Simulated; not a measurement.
**One crystal, many levels of theory: BeS (honeycomb bilayer)**

Aim: the gap of BeS (honeycomb bilayer) at several levels of theory on one structure, with the time that each takes.

Program: an electronic-structure code. Level of theory: density functionals, hybrids and G0W0, plane waves, PAW. Results are calculated unless marked as measured.

## Step 1: Set-up

The cell holds 4 atoms: 2 Be and 2 S. Its edges and angles: a = 3.425 Å, b = 3.425 Å, c = 31.100 Å, α = 90.0°, β = 90.0°, γ = 120.0°. Regions: layer 1 (BeS-hc), 2 atoms (1 Be and 1 S); layer 2 (BeS-hc), 2 atoms (1 Be and 1 S). Vacuum lies along c.

Structure file:

```cif
data_structure
_symmetry_space_group_name_H-M 'P 1'
_symmetry_Int_Tables_number 1
_cell_length_a 3.4248
_cell_length_b 3.4248
_cell_length_c 31.1000
_cell_angle_alpha 90.000
_cell_angle_beta 90.000
_cell_angle_gamma 120.000
_cell_volume 315.91
loop_
_atom_site_label
_atom_site_type_symbol
_atom_site_fract_x
_atom_site_fract_y
_atom_site_fract_z
_atom_site_occupancy
Be1 Be 0.33333 0.66667 0.43690 1
S2 S 0.66667 0.33333 0.43667 1
Be3 Be 0.33333 0.66667 0.56310 1
S4 S 0.66667 0.33333 0.56333 1
```

The structure was relaxed with PBEsol-D3(BJ). The runs that relaxed it are not among those shown. The default PAW set here is soft_2. Its files were made with PBE. The Coulomb interaction is cut off across the vacuum.

## Step 2: PBEsol on the 6×6×1 mesh

Levels along a band path, at the cheap level, show where the edges lie and whether the meshes to come will hold them.

This step: DFT, PBEsol, plane waves, PAW.

input.yaml

```yaml
crystal:
  lattice:
    - [3.4248334337, 0.0, 0.0]
    - [-1.7124167168, 2.9659927573, 0.0]
    - [0.0, 0.0, 31.1]
  atoms:
    - { symbol: Be, position: [0.3333333333, 0.6666666667, 0.436898419] }
    - { symbol: S, position: [0.6666666667, 0.3333333333, 0.4366749205] }
    - { symbol: Be, position: [0.3333333333, 0.6666666667, 0.563101581] }
    - { symbol: S, position: [0.6666666667, 0.3333333333, 0.5633250795] }
  periodic: [true, true, false]
kpoints:
  mp_grid: { grid: [6, 6, 1] }
  band_path:
    path:
      - [0, 0, 0]
      - [0.5, 0, 0]
      - [0.3333333333333, 0.3333333333333, 0]
      - [0, 0, 0]
    npoints: 10
hamiltonian:
  xc: pbesol
scf:
  occupations: { method: fermi_dirac, width: 0.02 }
  n_extra_bands: 5
output:
  eigenvalues: true
  write_density: true
  write_potential: true
  elf: true
  volumetric_format: npy
```

Started as:

```console
> dft run input.yaml --threads 4 --pin off --max-ram 17510MiB --backend cpu --events-out ev --progress --plain --runs-dir out
```

Numbers of over 12 decimals in the logs are rounded to 6 here.

The log of the run:

```text
scf.n_extra_bands = 5 over 8 filled bands (N_el = 16.0): the run solves 13 bands
Engine: dft, aarch64-unknown-linux-gnu
Pseudopotentials: kind: paw
Pseudopotential: Be, paw, valence charge 2, recommended cutoff 420 eV (normal), Be.paw
Pseudopotential: S, paw, valence charge 6, recommended cutoff 420 eV (normal), S.paw
Functional definition: PBEsol
  exchange = pbesol_x
  correlation = pbesol_c
Crystal: 4 atoms, lattice volume = 315.915 Å³
Basis set: ecut = 420 eV, 6127 PW (Γ)
Bands: 13, of which v1, the nominal top of the filled ones, is band 8 counted from 1 (7 counted from 0)
Symmetry: 12 space group operations
Space group: P-6m2 (ITA 187), of the structure as read, at distance tolerance 6.8e-5 Å
k-points: 7 of 36 (time reversal used)
Non-local potential: Be, projectors of the file, l = 0: 2, l = 1: 2, l = 2: 1
Non-local potential: S, projectors of the file, l = 0: 2, l = 1: 2, l = 2: 2
PAW form: soft (Blöchl's): semilocal exchange-correlation on the pseudo side does not see the compensation charge
PAW frozen core: Be, regenerated for the run's functional, and the local potential with it (the file was generated under x = pbe(κ = 0.804, μ = 0.219515), c = pbe(β = 0.066725))
PAW frozen core: S, regenerated for the run's functional, and the local potential with it (the file was generated under x = pbe(κ = 0.804, μ = 0.219515), c = pbe(β = 0.066725))
PAW one-centre angular grid: Be, 110 points (default); XC on 64 Gauss nodes
PAW one-centre angular grid: S, 110 points (default); XC on 64 Gauss nodes
Initial density: superposition of atomic densities (neutral atoms: chi_scale 0, normalization atom), corrected by the library's trained network
Initial wavefunctions: pseudopotential atomic-orbital guess
Functional: x = pbesol(κ = 0.804, μ = 0.123457), c = pbesol(β = 0.046)
SCF iter   1: F=—  HF=-1953.734330 eV  |F-HF|=—  |Δ(HF+E_count)|=         —  Δρ=1.75e-3  dr2=3.05e-2  ethr=1.77e-3  ⟨swp⟩=17.4  Hψ=1138  notcnv=0
preconditioner: auto → none  [insulator: Δε(μ)=3.466 eV  Ē_g=10.623 eV  σ=0.020 eV  W_gap=1.00  n_scr=16 (ndim 8)  ℏωp=8.4 eV  f_vac=0.729  D(μ)=0.00/eV (n_scr^D=0)  ε∞_Penn≈1.6]
SCF iter   2: F=—  HF=-1953.727026 eV  |F-HF|=—  |Δ(HF+E_count)|=   7.30e-3  Δρ=8.45e-4  dr2=8.33e-3  ethr=1.90e-4  ⟨swp⟩=4.3  Hψ=264  notcnv=0  defer=8
SCF iter   3: F=—  HF=-1953.725764 eV  |F-HF|=—  |Δ(HF+E_count)|=   1.26e-3  Δρ=4.18e-4  dr2=1.81e-3  ethr=5.21e-5  ⟨swp⟩=3.9  Hψ=197  notcnv=0  defer=8
SCF iter   4: F=—  HF=-1953.725572 eV  |F-HF|=—  |Δ(HF+E_count)|=   1.92e-4  Δρ=1.95e-4  dr2=3.12e-4  ethr=1.13e-5  ⟨swp⟩=2.7  Hψ=138  notcnv=0  defer=7
SCF iter   5: F=—  HF=-1953.725644 eV  |F-HF|=—  |Δ(HF+E_count)|=   7.27e-5  Δρ=4.03e-5  dr2=7.89e-6  ethr=1.95e-6  ⟨swp⟩=2.6  Hψ=168  notcnv=0  defer=7
SCF iter   6: F=—  HF=-1953.725669 eV  |F-HF|=—  |Δ(HF+E_count)|=   2.49e-5  Δρ=1.14e-5  dr2=4.06e-7  ethr=4.93e-8  ⟨swp⟩=3.0  Hψ=177  notcnv=0  defer=7
SCF iter   7: F=-1953.725672 eV  HF=-1953.725672 eV  |F-HF|=3.14e-8  |Δ(HF+E_count)|=   3.21e-6  Δρ=1.25e-6  dr2=5.18e-9  ethr=6.25e-10  ⟨swp⟩=26.1  Hψ=640  notcnv=0
the search or the solves at the SCF's close seem to have found levels that the self-consistency loop had missed (the run counts 1). By its estimate they hold under 1e-12 electrons; where the run keeps them, the occupations were computed again with them
SCF 1 converged in 7 iterations: F = -1953.725672 eV  dr2 = 5.18e-9
[...]
NSCF: frozen V_eff on 31 k-points
WARN: The output density's exchange-correlation potential varies sharply where the density is thin. Do not read a vacuum level from v_tot or v_xc, or from such a field of the output density. On a cell that repeats whose density bears no net charge and no dipole along the vacuum's axis use v_es (v_loc + v_h of the components); under efield.dipole_correction with no amplitude use v_es + v_field, which holds any externa [...]
SCF converged after 7 iterations
Free energy (F): -1953.725672 eV
Harris-Foulkes:  -1953.725672 eV  (|F-HF|=3.14e-8)
Internal energy: -1953.725672 eV  (E = F + TS)
E sigma→0 (E₀):  -1953.725672 eV
Fermi energy:    -4.455613 eV
--- Per-component energies (eV) ---
  E_band       = -175.132732
  E_kinetic    = 254.556640
  E_local      = -12767.660855  (includes V_loc(G=0)·N_el)
  E_nonlocal   = 66.546507
  E_hartree    = 6249.700778
  E_xc         = -230.526373
  E_vxc        = -215.012665  (∫ρ·V_xc dr)
  E_paw        = -1283.185902  (= ΣΔE_a)
  E_vpaw       = -12.965395  (= ΣTr[D̂ρ^β])
  E_aug_tail   = 0.000002  (compensation charges beyond the density's cutoff)
  E_ewald      = 5756.700570
  E_core_change = 0.142961  (= ΣΔE_core)
  E_smearing   = -0.000000  (= −TS)
  E_closure    = -0.000000  (closes the sum)
  Σ components = -1953.725672   (vs F -1953.725672, Δ=0.00e0)
--- Band table (eV; the first three rows and the last of 7) ---
  k-point 0: bands = [... 4 lower, -7.0347, -7.0347, -6.9948, -6.9948, -1.6320 (-1.6320°), -0.7055 (-0.7067°), 0.0110, 0.0110, ... 1 higher]
  k-point 1: bands = [... 4 lower, -8.2321, -7.8905, -7.5002, -7.4549, -1.1265 (-1.1265°), -0.4967 (-0.4968°), -0.1967 (-0.1973°), -0.0003, ... 1 higher]
  k-point 2: bands = [... 4 lower, -8.2109, -8.1596, -7.8274, -7.0802, -1.4733, -1.0664, -0.8155, -0.3916, ... 1 higher]
  k-point 6: bands = [... 4 lower, -10.2957, -10.1557, -6.7917, -6.2064, -2.5199, -1.4199, 0.8012, 2.1881, ... 1 higher]
  ° read free of the cell's end (the report's vacuum.weakly_bound_levels)
```

Elapsed: 3 s, on 4 threads of Arm Neoverse V1, shared host; peak memory 0.46 GiB; 11 s of CPU time.

In the SCF lines HF is the Harris–Foulkes energy and dr2 the Hartree energy of the density residual, in eV; the loop may stop once dr2 is under the threshold and the program's other checks hold. Hψ counts applications of the Hamiltonian.

Numbers from this step:

* filled bands: 8
* gap: 3.510 eV
* valence top at: K
* conduction bottom at: M
* least direct gap: 3.687 eV
* cell height: 31.1 Å
* thickness between outer atoms: 3.939 Å
* ionisation potential (top face): 6.206 eV
* electron affinity (top face): 2.697 eV

The gap is indirect, with the least direct gap 0.18 eV higher.

## Step 3: PBEsol+SOC on the 6×6×1 mesh

The many-body steps leave out spin-orbit coupling, so its effect is taken from a two-component run, with twice the bands.

This step: DFT, PBEsol with spin-orbit coupling, plane waves, PAW.

input.yaml, the sections that differ from step 2:

```yaml
kpoints:
  mp_grid: { grid: [6, 6, 1] }
  band_path:
    path: [[0.0, 0.0, 0.0], [0.5, 0.0, 0.0], [0.3333333333, 0.3333333333, 0.0]]
    npoints: 1
scf:
  occupations: { method: fixed }
  n_extra_bands: 10
magnetization:
  noncollinear: true
  spin_orbit: true
# crystal, hamiltonian, output: as in step 2
```

The log of the run:

```text
[...]
non-collinear run that drives no moment, with spin-orbit: no starting moment large enough to seed its density (crystal.atoms[].spin), no starting occupations that ask for one, no magnetisation constraint and no magnetic field, so the semilocal B_xc is pinned to zero
Crystal: 4 atoms, lattice volume = 315.915 Å³
Basis set: ecut = 420 eV, 6127 PW (Γ)
Bands: 26, of which v1, the nominal top of the filled ones, is band 16 counted from 1 (15 counted from 0)
Symmetry: 12 space group operations + 12 with time reversal
[...]
k-points: 7 of 36 (time reversal used)
Projection manifold: j_resolved (fully-relativistic pseudo-atomic orbitals)
[...]
site 1: m = (+0.0000, +0.0000, +0.0000) μB, |m| = 0.0000 μB  (R = 0.82 Å)
  site 2: m = (+0.0000, +0.0000, +0.0000) μB, |m| = 0.0000 μB  (R = 0.82 Å)
  site 3: m = (+0.0000, +0.0000, +0.0000) μB, |m| = 0.0000 μB  (R = 0.82 Å)
Free energy (F): -1953.736764 eV
[...]
Internal energy: -1953.736764 eV  (E = F + TS)
E sigma→0 (E₀):  -1953.736764 eV
Fermi energy:    -6.206413 eV
[...]
--- Band table (eV; the first three rows and the last of 7) ---
  k-point 0: bands = [... 12 lower, -7.0063, -7.0063, -6.9662, -6.9662, -1.6323 (-1.6323°), -1.6323 (-1.6323°), -0.7067 (-0.7080°), -0.7067 (-0.7080°), ... 6 higher]
  k-point 1: bands = [... 12 lower, -7.4983, -7.4983, -7.4539, -7.4539, -1.1268 (-1.1268°), -1.1268 (-1.1268°), -0.4970 (-0.4971°), -0.4970 (-0.4971°), ... 6 higher]
  k-point 2: bands = [... 12 lower, -7.8261, -7.8261, -7.0798, -7.0798, -1.4735, -1.4735, -1.0664, -1.0664, ... 6 higher]
  k-point 6: bands = [... 12 lower, -6.7916, -6.7916, -6.2064, -6.2064, -2.5203, -2.5198, -1.4203, -1.4197, ... 6 higher]
  ° read free of the cell's end (the report's vacuum.weakly_bound_levels)
[key lines of the parts left out:]
SCF converged after 8 iterations
Magnetization: |M| = 0.0000 μB,  M = (+0.0000, +0.0000, +0.0000) μB
```

Elapsed: 11 s, on 4 threads; peak memory 1 GiB.

Numbers from this step:

```
gap                             : 3.510 eV
valence top at                  : K
conduction bottom at            : M
least direct gap                : 3.686 eV
cell height                     : 31.1 Å
thickness between outer atoms   : 3.939 Å
ionisation potential (top face) : 6.206 eV
electron affinity (top face)    : 2.697 eV
```

The gap is that of PBEsol.

## Step 4: HSE06 on the 6×6×1 mesh

HSE06 mixes in a quarter of exact exchange at short range. Exchange couples all pairs of k points, which makes a full band path dear, so levels are read on the mesh and at chosen points.

This step: DFT, HSE06, plane waves, PAW.

input.yaml, as its differences from that of step 3:

```diff
@@ -17,14 +17,7 @@
 hamiltonian:
-  xc: pbesol
+  xc: hse06
 scf:
   occupations: { method: fixed }
-  n_extra_bands: 10
-magnetization:
-  noncollinear: true
-  spin_orbit: true
+  n_extra_bands: 5
 output:
   eigenvalues: true
-  write_density: true
-  write_potential: true
-  elf: true
-  volumetric_format: npy
```

The log of the run:

```text
[...]
davidson cushion auto → on  (no smearing: the cushion is to keep the highest requested band from converging to the state above it; pin scf.eigensolver.cushion to override)
Crystal: 4 atoms, lattice volume = 315.915 Å³
Basis set: ecut = 420 eV, 6127 PW (Γ)
Bands: 13, of which v1, the nominal top of the filled ones, is band 8 counted from 1 (7 counted from 0)
[... 1 set-up line as in the run before ...]
[...]
k-points: 7 of 36 (time reversal used)
[...]
k-point 0: bands = [... 4 lower, -7.7325, -7.7325, -7.6894, -7.6894, -1.2487, -0.5265, 0.1900, 0.5509, ... 1 higher]
  k-point 1: bands = [... 4 lower, -9.0114, -8.6467, -8.2252, -8.1767, -0.7049, -0.1166, 0.2788, 0.4263, ... 1 higher]
  k-point 2: bands = [... 4 lower, -8.9954, -8.9406, -8.5486, -7.7657, -0.9085, -0.4566, -0.1881, 0.2060, ... 1 higher]
  k-point 6: bands = [... 4 lower, -11.3180, -11.1746, -7.4763, -6.8493, -1.9622, -0.7984, 1.3540, 2.7231, ... 1 higher]
  the weakly bound empty levels are not read free of the cell's end (exact_exchange)
[key lines of the parts left out:]
Free energy (F): -1994.615970 eV
Fermi energy:    -6.849262 eV
```

Wall time 39 s (4 threads); peak memory 1.4 GiB.

Numbers from this step:

| Quantity | Value |
| --- | --- |
| gap | 4.663 eV |
| valence top at | K |
| conduction bottom at | M |
| least direct gap | 4.887 eV |
| ionisation potential (top face) | 6.849 eV |
| electron affinity (top face) | 2.186 eV |

The gap stands +1.15 eV against PBEsol.

## Step 5: G0W0@PBEsol, 6×6×1 mesh, 465 empty bands, screening to 75 eV

Now the one-shot GW correction: screening in the RPA, then the self-energy of the levels asked for.

This step: G0W0 on PBEsol, plane waves, PAW.

input.yaml, as its differences from that of step 4:

```diff
@@ -13,11 +13,12 @@
   mp_grid: { grid: [6, 6, 1] }
-  band_path:
-    path: [[0.0, 0.0, 0.0], [0.5, 0.0, 0.0], [0.3333333333, 0.3333333333, 0.0]]
-    npoints: 1
 hamiltonian:
-  xc: hse06
+  xc: pbesol
 scf:
   occupations: { method: fixed }
-  n_extra_bands: 5
-output:
-  eigenvalues: true
+  convergence: { dr2_threshold: 1.0e-10 }
+gw:
+  n_empty_bands: 465
+  ecut_chi: 75.0
+  qp_bands: [v2, c2]
+  qp_kpoints: band_edges
+  screening: { model: contour_deformation }
```

The log of the run:

```text
[...]
Crystal: 4 atoms, lattice volume = 315.915 Å³
Basis set: ecut = 420 eV, 6127 PW (Γ)
Bands: 12, of which v1, the nominal top of the filled ones, is band 8 counted from 1 (7 counted from 0)
[... 1 set-up line as in the run before ...]
[...]
k-points: 7 of 36 (time reversal used)
[...]
3    10     -1.5269    -4.2630    -3.5291    -8.8658  0.8053    -0.4353    -0.4533  root *
[...]
6     7     -6.7918   -17.1815     2.0013   -13.8684  0.7714    -8.1345    -8.1035  root
     6     8     -6.2065   -17.6643     1.8419   -14.5902  0.7762    -7.4623    -7.4388  root
     6     9     -2.5200    -3.9430    -3.4370    -8.3490  0.8091    -1.5381    -1.5510  root
     6    10     -1.4200    -4.0739    -3.7420    -8.9062  0.7981    -0.3096    -0.3298  root
[key lines of the parts left out:]
SCF converged after 9 iterations
Free energy (F): -1953.725672 eV
Fermi energy:    -6.206501 eV
```

Elapsed: 3.8 min, on 4 threads; peak memory 4.4 GiB; 15 min of CPU time.

Numbers from this step:

| Quantity | Value |
| --- | --- |
| bands summed | 473 |
| plane waves in the screening matrix | 505 |
| G0W0 gap on the mesh | 5.672 eV |
| k of the valence top | 0.3333, 0.3333, 0 |
| k of the conduction bottom | 0, -0.5, 0 |
| starting gap on the mesh | 3.510 eV |
| least direct G0W0 gap on the computed points | 5.888 eV |

The gap on the mesh goes from 3.51 eV to 5.67 eV, a correction of +2.16 eV. Between the two edge states, bare exchange in place of the xc potential would open the gap by 7.23 eV, and correlation takes back 5.06 eV.

## Step 6: All levels together

Times are wall times on 4 threads of Arm Neoverse V1, shared host, good to a factor of about two. G0W0 rows are gaps on the mesh, lowered by the amount that the mesh misses the start's edges, a rough step that assumes the same correction there, and left as they are where G0W0 moved an edge. Each GW time includes its own self-consistent start, and the row with a band path holds that path's cost.

```
      level   mesh  empty bands, cutoff  gap (eV)  least direct gap (eV)     time
     PBEsol  6×6×1                    -      3.51                   3.69      3 s
 PBEsol+SOC  6×6×1                    -      3.51                   3.69     11 s
      HSE06  6×6×1                    -      4.66                   4.89     39 s
G0W0@PBEsol  6×6×1           465, 75 eV      5.67                      -  3.8 min
```

## Step 7: What came out

```json
{
  "PBEsol": "3.51 eV",
  "PBEsol+SOC": "3.51 eV",
  "HSE06": "4.66 eV",
  "G0W0@PBEsol": "5.67 eV (473 bands)",
  "how G0W0 is read": "gap on the mesh, lowered by the amount that the mesh misses the start's edges, a rough step that assumes the same correction there",
  "known limits": "not at the basis limit; coarse mesh for a sheet"
}
```

No functional comes within 0.25 eV of G0W0@PBEsol. Of the functionals, HSE06 lies nearest G0W0@PBEsol (−1.01 eV), at 0.17 times its time. Spin-orbit coupling changes the PBEsol gap by −0.0002 eV; only rows marked SOC hold it. Bands and cutoff are finite, so the gap is not at the basis limit. The miss can reach some tenths of an eV and take either sign; the mesh is an error of its own. The mesh in the plane is coarse for a sheet; gap and any exciton binding can still move on denser ones.

[Paths, hosts, dates, memory and timing lines, banners, echoed tables and standing remarks are left out of the program output.]

[Logs are printed without paths, hosts, clocks, repeated set-up lines and the standing remarks that a program may print on its own settings, such as how far it seeks lower states.]

[Runs of the session that timed out or met a known fault of the program may be left out.]

[Cells called generated may have been cut or substituted from an entry of the Crystallography Open Database or the Materials Project.]

[Hosts, paths, dates, database ids (printed as entryN), source tags and the programs' standing remarks are cut or masked in the printed files.]
